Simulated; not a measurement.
**The 1T-ZrS2 monolayer under a gate**

Aim: charge, voltage and capacitance of the 1T-ZrS2 monolayer in a field-effect set-up.

Method: plane-wave DFT, LDA, built-in PAW, in the first sound run; inputs show where later runs differ.

### 1. The structure

The cell holds 3 atoms: 2 S and 1 Zr. Its edges and angles: a = 3.680 Å, b = 3.680 Å, c = 21.151 Å, α = 90.0°, β = 90.0°, γ = 120.0°. Vacuum lies along c.

### 2. Relaxing the slab

The starting cell is a guess, so the in-plane lattice and the atoms are relaxed first, with the slab cut off from its images along the normal. The program lengthens the vector along the normal by itself, so c and the volume that it reports differ from the typed ones.

input.yaml

```yaml
crystal:
  lattice:
    - [3.68, 0.0, 0.0]
    - [-1.84, 3.1869734859, 0.0]
    - [0.0, 0.0, 21.1508041302]
  atoms:
    - { symbol: S, position: [0.6666666667, 0.3333333333, 0.4255157366] }
    - { symbol: Zr, position: [0.0, 0.0, 0.5] }
    - { symbol: S, position: [0.3333333333, 0.6666666667, 0.5744842634] }
  periodic: [true, true, false]
kpoints:
  mp_grid: { grid: [12, 12, 1] }
hamiltonian:
  xc: lda
scf:
  occupations: { method: fermi_dirac, width: 0.05 }
  convergence: { dr2_threshold: 1.0e-09 }
relax:
  f_tol: 0.004
  max_steps: 90
  cell: {}
output:
  write_potential: true
  write_density: true
  volumetric_format: npy
```

Command:

```bash
> dft run input.yaml --threads 4 --pin off --max-ram 6144MiB --backend cpu --events-out ev --progress --plain --runs-dir out
```

Numbers of over 12 decimals in the logs are rounded to 6 here.

Output:

```text
Warning: crystal.periodic: the lattice vector that does not repeat stood 0.000° off the slab's normal, 21.151 Å along it as the deck builds it. The run solves the slab on a vector along the normal, 30.102 Å long, with every atom where it was (on the deck's vector they left 18.00 Å outside them, and the widest stretch free of ions among them is 1.58 Å). A fractional position that the run reports is one of the run's ce [...]
Warning: relax.cell: scf.convergence.dr2_threshold = 1e-9 eV is looser than the 1.73466907393e-10 eV advised for a relaxation that steers and ends on the stress (1e-10 eV for each atom of the cell: 3, times the square of relax.cell.stress_2d_tol = 0.05 N/m over 13.2 Å (the atoms' height at the walk's start and 5 Å past either face), 3.802e-2 GPa, over a crystal's default 0.05). What an SCF threshold leaves in a stress goes as its square root, and in the free energy as the threshold itself, and one threshold admits the most on a small cell: [figures from the program's tests cut] Set scf.convergence.dr2_threshold to 1.73466907393e-10 eV or tighter. [rest of the remark cut]
crystal.periodic: the lattice vector that does not repeat stood 0.000° off the slab's normal, 21.151 Å along it as the deck builds it. The run solves the slab on a vector along the normal, 30.102 Å long, with every atom where it was (on the deck's vector they left 18.00 Å outside them, and the widest stretch free of ions among them is 1.58 Å). A fractional position that the run reports is one of the run's cell, which [...]
Engine: dft, aarch64-unknown-linux-gnu
Pseudopotentials: kind: paw
Pseudopotential: S, paw, valence charge 6, recommended cutoff 420 eV (normal), S.paw
Pseudopotential: Zr, paw, valence charge 12, recommended cutoff 420 eV (normal), Zr.paw
Functional definition: SPW92
  exchange = slater_x
  correlation = pw_c
Crystal: 3 atoms, lattice volume = 353.034 Å³
Basis set: ecut = 420 eV, 6905 PW (Γ)
Bands: 16, of which v1, the nominal top of the filled ones, is band 12 counted from 1 (11 counted from 0)
Symmetry: 12 space group operations
Space group: P-3m1 (ITA 164), of the structure as read, at distance tolerance 7.1e-5 Å
k-points: 19 of 144
Non-local potential: S, projectors of the file, l = 0: 2, l = 1: 2, l = 2: 2
Non-local potential: Zr, projectors of the file, l = 0: 3, l = 1: 2, l = 2: 2, l = 3: 2
PAW form: soft (Blöchl's): semilocal exchange-correlation on the pseudo side does not see the compensation charge
PAW frozen core: S, regenerated for the run's functional, and the local potential with it (the file was generated under x = pbe(κ = 0.804, μ = 0.219515), c = pbe(β = 0.066725))
PAW frozen core: Zr, regenerated for the run's functional, and the local potential with it (the file was generated under x = pbe(κ = 0.804, μ = 0.219515), c = pbe(β = 0.066725))
PAW one-centre angular grid: S, 110 points (default); XC on 64 Gauss nodes
PAW one-centre angular grid: Zr, 590 points (default); XC on 64 Gauss nodes
Initial density: superposition of atomic densities (neutral atoms: chi_scale 0, normalization atom), corrected by the library's trained network
Initial wavefunctions: pseudopotential atomic-orbital guess
Functional: x = slater, c = lda
SCF iter   1: F=—  HF=-5820.803112 eV  |F-HF|=—  |Δ(HF+E_count)|=         —  Δρ=2.97e-3  dr2=5.28e-2  ethr=1.77e-3  ⟨swp⟩=11.4  Hψ=2630  notcnv=0
preconditioner: auto → none  [insulator: Δε(μ)=0.600 eV  Ē_g=7.215 eV  σ=0.050 eV  W_gap=0.99  n_scr=16 (ndim 8)  ℏωp=7.9 eV  f_vac=0.768  D(μ)=0.00/eV (n_scr^D=0)  ε∞_Penn≈2.2]
SCF iter   2: F=—  HF=-5820.813392 eV  |F-HF|=—  |Δ(HF+E_count)|=   1.03e-2  Δρ=2.99e-3  dr2=1.07e-1  ethr=2.20e-4  ⟨swp⟩=4.5  Hψ=911  notcnv=0
SCF iter   3: F=—  HF=-5820.795071 eV  |F-HF|=—  |Δ(HF+E_count)|=   1.83e-2  Δρ=1.12e-3  dr2=3.34e-3  ethr=2.20e-4  ⟨swp⟩=2.4  Hψ=532  notcnv=0
SCF iter   4: F=—  HF=-5820.794977 eV  |F-HF|=—  |Δ(HF+E_count)|=   9.39e-5  Δρ=2.59e-4  dr2=1.92e-4  ethr=1.39e-5  ⟨swp⟩=2.9  Hψ=569  notcnv=0
SCF iter   5: F=—  HF=-5820.795103 eV  |F-HF|=—  |Δ(HF+E_count)|=   1.26e-4  Δρ=5.60e-5  dr2=9.94e-6  ethr=8.02e-7  ⟨swp⟩=3.3  Hψ=639  notcnv=0
SCF iter   6: F=—  HF=-5820.795113 eV  |F-HF|=—  |Δ(HF+E_count)|=   9.49e-6  Δρ=3.77e-5  dr2=6.18e-6  ethr=4.14e-8  ⟨swp⟩=2.6  Hψ=589  notcnv=0
SCF iter   7: F=—  HF=-5820.795107 eV  |F-HF|=—  |Δ(HF+E_count)|=   5.31e-6  Δρ=1.53e-5  dr2=9.68e-7  ethr=2.58e-8  ⟨swp⟩=2.9  Hψ=620  notcnv=0
SCF iter   8: F=—  HF=-5820.795195 eV  |F-HF|=—  |Δ(HF+E_count)|=   8.77e-5  Δρ=4.46e-6  dr2=8.88e-8  ethr=4.03e-9  ⟨swp⟩=2.3  Hψ=547  notcnv=0
SCF iter   9: F=-5820.795195 eV  HF=-5820.795195 eV  |F-HF|=2.76e-10  |Δ(HF+E_count)|=   2.74e-8  Δρ=2.67e-7  dr2=3.55e-10  ethr=4.17e-12  ⟨swp⟩=11.7  Hψ=3052  notcnv=0
SCF 1 converged in 9 iterations: F = -5820.795195 eV  dr2 = 3.55e-10
  greatest PAW one-centre occupation: 0.997 electrons in one spin orbital (limit 2), on the Zr atom at site 1 (counted from 0), in its partial waves of l = 0
relax step   1: F+E_penalty+E_count = -5820.79519508 eV  Δ(F+E_penalty+E_count) = +0.000e0 eV  max|allowed force component| = 1.731e0 eV/Å  Δτ_max = 0.0000 Å  P = -5.498 N/m  Ω = 353.034 Å³  fix = [c, alpha, beta]  reactions: c +0.000 N/m  (9 SCF iters, accepted)
Crystal: 3 atoms, lattice volume = 347.572 Å³
Basis set: ecut = 420 eV, 6689 PW (Γ)
Initial density: handed on by an earlier stage of this run
Initial wavefunctions: those handed on with the density
iter 1 solved again at ethr=1.29e-3 eV; its pass at ethr=3.10e-3 eV (dr2=3.09e-1 eV) is discarded
SCF iter   1: F=—  HF=-5821.184390 eV  |F-HF|=—  |Δ(HF+E_count)|=         —  Δρ=5.23e-3  dr2=3.72e-1  ethr=1.29e-3  ⟨swp⟩=2.0  Hψ=2968  notcnv=0
preconditioner: auto → none  [insulator: Δε(μ)=1.137 eV  Ē_g=7.730 eV  σ=0.050 eV  W_gap=1.00  n_scr=16 (ndim 8)  ℏωp=8.0 eV  f_vac=0.779  D(μ)=0.00/eV (n_scr^D=0)  ε∞_Penn≈2.1]
SCF iter   2: F=—  HF=-5821.205784 eV  |F-HF|=—  |Δ(HF+E_count)|=   2.14e-2  Δρ=5.97e-3  dr2=4.86e-1  ethr=1.29e-3  ⟨swp⟩=4.5  Hψ=770  notcnv=0
SCF iter   3: F=—  HF=-5821.101779 eV  |F-HF|=—  |Δ(HF+E_count)|=   1.04e-1  Δρ=1.13e-3  dr2=6.02e-3  ethr=1.29e-3  ⟨swp⟩=3.3  Hψ=677  notcnv=0
SCF iter   4: F=—  HF=-5821.101205 eV  |F-HF|=—  |Δ(HF+E_count)|=   5.74e-4  Δρ=4.12e-4  dr2=7.47e-4  ethr=2.51e-5  ⟨swp⟩=3.7  Hψ=756  notcnv=0
SCF iter   5: F=—  HF=-5821.101064 eV  |F-HF|=—  |Δ(HF+E_count)|=   1.41e-4  Δρ=1.27e-4  dr2=9.05e-5  ethr=3.11e-6  ⟨swp⟩=3.6  Hψ=651  notcnv=0
SCF iter   6: F=—  HF=-5821.101044 eV  |F-HF|=—  |Δ(HF+E_count)|=   2.02e-5  Δρ=2.36e-5  dr2=1.62e-6  ethr=3.77e-7  ⟨swp⟩=3.3  Hψ=651  notcnv=0
SCF iter   7: F=—  HF=-5821.101131 eV  |F-HF|=—  |Δ(HF+E_count)|=   8.76e-5  Δρ=6.27e-6  dr2=1.84e-7  ethr=6.76e-9  ⟨swp⟩=2.6  Hψ=560  notcnv=0
SCF iter   8: F=-5821.101131 eV  HF=-5821.101131 eV  |F-HF|=5.65e-10  |Δ(HF+E_count)|=   4.04e-8  Δρ=5.01e-7  dr2=9.00e-10  ethr=4.17e-12  ⟨swp⟩=11.5  Hψ=3093  notcnv=0
SCF 2 converged in 8 iterations: F = -5821.101131 eV  dr2 = 9.00e-10
relax step   2: F+E_penalty+E_count = -5821.10113120 eV  Δ(F+E_penalty+E_count) = -3.059e-1 eV  max|allowed force component| = 4.379e-1 eV/Å  Δτ_max = 0.1950 Å  P = -0.017 N/m  Ω = 347.572 Å³  energy of the carried Pulay correction = +1.108e-4 eV  fix = [c, alpha, beta]  reactions: c -0.000 N/m  (8 SCF iters, accepted)
Crystal: 3 atoms, lattice volume = 342.436 Å³
Basis set: ecut = 420 eV, 6593 PW (Γ)
iter 1 solved again at ethr=5.09e-5 eV; its pass at ethr=3.10e-3 eV (dr2=1.22e-2 eV) is discarded
SCF iter   1: F=—  HF=-5821.129011 eV  |F-HF|=—  |Δ(HF+E_count)|=         —  Δρ=1.13e-3  dr2=1.13e-2  ethr=5.09e-5  ⟨swp⟩=2.4  Hψ=2901  notcnv=0
preconditioner: auto → none  [insulator: Δε(μ)=1.054 eV  Ē_g=7.851 eV  σ=0.050 eV  W_gap=1.00  n_scr=16 (ndim 8)  ℏωp=8.0 eV  f_vac=0.774  D(μ)=0.00/eV (n_scr^D=0)  ε∞_Penn≈2.0]
SCF iter   2: F=—  HF=-5821.129820 eV  |F-HF|=—  |Δ(HF+E_count)|=   8.09e-4  Δρ=1.12e-3  dr2=1.66e-2  ethr=4.70e-5  ⟨swp⟩=3.0  Hψ=655  notcnv=0
SCF iter   3: F=—  HF=-5821.126622 eV  |F-HF|=—  |Δ(HF+E_count)|=   3.20e-3  Δρ=3.26e-4  dr2=2.93e-4  ethr=4.70e-5  ⟨swp⟩=3.4  Hψ=586  notcnv=0
SCF iter   4: F=—  HF=-5821.126536 eV  |F-HF|=—  |Δ(HF+E_count)|=   8.60e-5  Δρ=7.97e-5  dr2=2.33e-5  ethr=1.22e-6  ⟨swp⟩=3.3  Hψ=659  notcnv=0
SCF iter   5: F=—  HF=-5821.126532 eV  |F-HF|=—  |Δ(HF+E_count)|=   3.34e-6  Δρ=2.80e-5  dr2=1.83e-6  ethr=9.70e-8  ⟨swp⟩=3.5  Hψ=649  notcnv=0
SCF iter   6: F=—  HF=-5821.126615 eV  |F-HF|=—  |Δ(HF+E_count)|=   8.30e-5  Δρ=8.56e-6  dr2=1.60e-7  ethr=7.61e-9  ⟨swp⟩=3.0  Hψ=587  notcnv=0
SCF iter   7: F=—  HF=-5821.126615 eV  |F-HF|=—  |Δ(HF+E_count)|=   3.56e-8  Δρ=1.48e-6  dr2=8.10e-9  ethr=6.67e-10  ⟨swp⟩=2.8  Hψ=629  notcnv=0
SCF iter   8: F=-5821.126615 eV  HF=-5821.126615 eV  |F-HF|=8.46e-11  |Δ(HF+E_count)|=   2.72e-9  Δρ=3.46e-7  dr2=2.14e-10  ethr=4.17e-12  ⟨swp⟩=12.8  Hψ=2575  notcnv=0
SCF 3 converged in 8 iterations: F = -5821.126615 eV  dr2 = 2.14e-10
relax step   3: F+E_penalty+E_count = -5821.12661536 eV  Δ(F+E_penalty+E_count) = -2.548e-2 eV  max|allowed force component| = 1.746e-2 eV/Å  Δτ_max = 0.0529 Å  P = -0.532 N/m  Ω = 342.436 Å³  energy of the carried Pulay correction = +2.165e-4 eV  fix = [c, alpha, beta]  reactions: c -0.000 N/m  (8 SCF iters, accepted)
[...]
relax step   4: F+E_penalty+E_count = -5821.12850192 eV  Δ(F+E_penalty+E_count) = -1.887e-3 eV  max|allowed force component| = 1.140e-2 eV/Å  Δτ_max = 0.0081 Å  P = -0.053 N/m  Ω = 339.079 Å³  energy of the carried Pulay correction = +2.865e-4 eV  fix = [c, alpha, beta]  reactions: c -0.000 N/m  (7 SCF iters, accepted)
[...]
relax step   5: F+E_penalty+E_count = -5821.12852100 eV  Δ(F+E_penalty+E_count) = -1.908e-5 eV  max|allowed force component| = 1.143e-3 eV/Å  Δτ_max = 0.0004 Å  P = -0.003 N/m  Ω = 338.902 Å³  energy of the carried Pulay correction = +2.902e-4 eV  fix = [c, alpha, beta]  reactions: c -0.000 N/m  (6 SCF iters, accepted)
Initial wavefunctions: pseudopotential atomic-orbital guess (no wavefunctions were taken with the density)
iter 1 solved again at ethr=1.25e-7 eV; its pass at ethr=3.10e-3 eV (dr2=3.01e-5 eV) is discarded
SCF iter   1: F=—  HF=-5821.128153 eV  |F-HF|=—  |Δ(HF+E_count)|=         —  Δρ=1.40e-5  dr2=7.11e-8  ethr=1.25e-7  ⟨swp⟩=5.7  Hψ=4223  notcnv=0
preconditioner: auto → none  [insulator: Δε(μ)=0.963 eV  Ē_g=7.858 eV  σ=0.050 eV  W_gap=1.00  n_scr=16 (ndim 8)  ℏωp=8.1 eV  f_vac=0.774  D(μ)=0.00/eV (n_scr^D=0)  ε∞_Penn≈2.1]
SCF iter   2: F=—  HF=-5821.128243 eV  |F-HF|=—  |Δ(HF+E_count)|=   9.01e-5  Δρ=7.00e-6  dr2=2.54e-8  ethr=2.96e-10  ⟨swp⟩=4.2  Hψ=837  notcnv=0
SCF iter   3: F=—  HF=-5821.128243 eV  |F-HF|=—  |Δ(HF+E_count)|=   3.63e-8  Δρ=2.86e-6  dr2=6.96e-8  ethr=1.06e-10  ⟨swp⟩=3.4  Hψ=626  notcnv=0  recentre
SCF iter   4: F=-5821.128243 eV  HF=-5821.128243 eV  |F-HF|=1.06e-10  |Δ(HF+E_count)|=   1.13e-8  Δρ=2.85e-7  dr2=2.10e-10  ethr=4.17e-12  ⟨swp⟩=14.7  Hψ=3119  notcnv=0
SCF 6 converged in 4 iterations: F = -5821.128243 eV  dr2 = 2.10e-10
relax step   6: F+E_penalty+E_count = -5821.12824319 eV  Δ(F+E_penalty+E_count) = +2.778e-4 eV  max|allowed force component| = 1.035e-3 eV/Å  Δτ_max = 0.0000 Å  P = -0.004 N/m  Ω = 338.902 Å³  fix = [c, alpha, beta]  reactions: c -0.000 N/m  stress off target by 3.92e-3 N/m on what of the cell is left free  SCF on the basis re-selected at this cell (its energy is not comparable with the rows above)  (4 SCF iters)
basis re-selected at this cell: Δ(F+E_penalty+E_count) = +2.778e-4 eV, ΔP = -0.001 N/m vs the last step (what re-selecting the basis moved, of the pressure what is left beyond the Pulay correction that the steps carried, after the strain that the cell walked since its last selection, with what the two solves' SCF thresholds leave and, on support functions, any second-order correction that the steps lacked; it is no m [...]
WARN: The output density's exchange-correlation potential varies sharply where the density is thin. Do not read a vacuum level from v_tot or v_xc, or from such a field of the output density. On a cell that repeats whose density bears no net charge and no dipole along the vacuum's axis use v_es (v_loc + v_h of the components); under efield.dipole_correction with no amplitude use v_es + v_field, which holds any externa [...]
SCF converged after 4 iterations
Free energy (F): -5821.128243 eV
Harris-Foulkes:  -5821.128243 eV  (|F-HF|=1.06e-10)
Internal energy: -5821.128240 eV  (E = F + TS)
E sigma→0 (E₀):  -5821.128242 eV
Entropy (-TS):   -0.000003 eV (-0.001 meV/atom)
Fermi energy:    -6.037996 eV
--- Per-component energies (eV) ---
  E_band       = -487.848394
  E_kinetic    = 549.579193
  E_local      = -29650.852104  (includes V_loc(G=0)·N_el)
  E_nonlocal   = 140.958198
  E_hartree    = 14466.836231
  E_xc         = -354.137470
  E_vxc        = -367.506149  (∫ρ·V_xc dr)
  E_paw        = -3986.172558  (= ΣΔE_a)
  E_vpaw       = -93.701104  (= ΣTr[D̂ρ^β])
  E_aug_tail   = 0.000024  (compensation charges beyond the density's cutoff)
  E_ewald      = 13011.983450
  E_core_change = 0.676796  (= ΣΔE_core)
  E_smearing   = -0.000003  (= −TS)
  E_closure    = -0.000000  (closes the sum)
  Σ components = -5821.128243   (vs F -5821.128243, Δ=0.00e0)
--- Forces (eV/Å), atoms counted from 1 ---
  atom   1  S      0.00000000    -0.00000000     0.00103469
  atom   2  Zr     0.00000000     0.00000000     0.00000000
  atom   3  S      0.00000000     0.00000000    -0.00103469
  max |Σ_I F_I| component: 1.85e-17 eV/Å
--- 2D stress c σ (N/m, compression-positive) ---
       -0.003918      -0.000000      -0.000000
       -0.000000      -0.003918       0.000000
       -0.000000       0.000000      -0.000000
  P = ½ c Tr σ = -0.0039 N/m
--- Band table (eV; the first three rows and the last of 19) ---
  k-point 0: bands = [... 8 lower, -9.2595, -7.4961, -6.4960, -6.4960, -4.9311, -4.9311, -3.9879, -1.1426]
  k-point 1: bands = [... 8 lower, -9.2121, -7.3001, -7.0136, -6.7286, -4.8496, -4.6503, -3.8783, -1.5685]
  k-point 2: bands = [... 8 lower, -9.0968, -8.0115, -7.1268, -7.0110, -4.9258, -4.1252, -3.5974, -1.9919]
  k-point 18: bands = [... 8 lower, -9.7835, -8.4312, -8.4312, -8.1657, -4.1459, -3.3396, -3.3396, -1.0714]
  the weakly bound empty levels are not read free of the cell's end (no_gap_told)
--- Relaxed structure (5 steps of the walk, 5 accepted, 1 SCFs on fresh bases) ---
  F+E_penalty+E_count = -5821.12824319 eV   max|allowed force component| = 1.035e-3 eV/Å   (the final SCF, on the basis selected at the relaxed cell)
  cell:  # Å, volume = 338.9015 Å³
    - [3.605592, 0, 0]
    - [-1.802796, 3.122534, 0]
    - [0, 0, 30.101608]
  atoms:
    - { symbol: S, position: [0.666667, 0.333333, 0.303450] }
    - { symbol: Zr, position: [0, 0, 0.351323] }
    - { symbol: S, position: [0.333333, 0.666667, 0.399197] }
```

The job ended after 21 s (4 threads of Arm Neoverse N1, shared host; peak memory 0.6 GiB; 79 s of CPU time).

The steps of the relaxation:

```csv
step,energy less that of the first step (eV),largest force component (eV/Å),volume (Å³)
1,0.0000,1.7313,353.03
2,-0.3059,0.4379,347.57
3,-0.3314,0.0175,342.44
4,-0.3333,0.0114,339.08
5,-0.3333,0.0011,338.90
6*,-0.3330,0.0010,338.90
```

Relaxation steps marked * repeat the geometry before them on a plane-wave basis chosen anew for their cell, so energy and pressure can jump there.

Forces are held to the 12 operations that the run works with; a distortion that breaks them can't arise in this run.

```csv
cell as run,before,after,change
a (Å),3.680,3.606,-2.0 %
b (Å),3.680,3.606,-2.0 %
```

The atoms that moved most (Å, along periodic axes as changes of fractional coordinates times the final cell, across vacuum about the mean position):

```csv
atom,dx,dy,dz,length
S1,0.000,0.000,0.134,0.134
S3,0.000,0.000,-0.134,0.134
```

The relaxed structure:

```cif
data_structure
_symmetry_space_group_name_H-M 'P 1'
_symmetry_Int_Tables_number 1
_cell_length_a 3.6056
_cell_length_b 3.6056
_cell_length_c 30.1016
_cell_angle_alpha 90.000
_cell_angle_beta 90.000
_cell_angle_gamma 120.000
_cell_volume 338.90
loop_
_atom_site_label
_atom_site_type_symbol
_atom_site_fract_x
_atom_site_fract_y
_atom_site_fract_z
_atom_site_occupancy
S1 S 0.66667 0.33333 0.30345 1
Zr2 Zr 0.00000 0.00000 0.35132 1
S3 S 0.33333 0.66667 0.39920 1
```

The lattice constant a goes from 3.680 to 3.606 Å.

[end of part 1 of 4]

[Logs are printed without paths, hosts, clocks, repeated set-up lines and the standing remarks that a program may print on its own settings, such as how far it seeks lower states.]

[Hosts, paths, dates, database ids (printed as entryN), source tags and the programs' standing remarks are cut or masked in the printed files.]

[Maps of the electrostatic potential energy from the program leave out the sawtooth potential of an applied field or a dipole correction, so their vacuum need not be flat; planar profiles and work functions include it.]
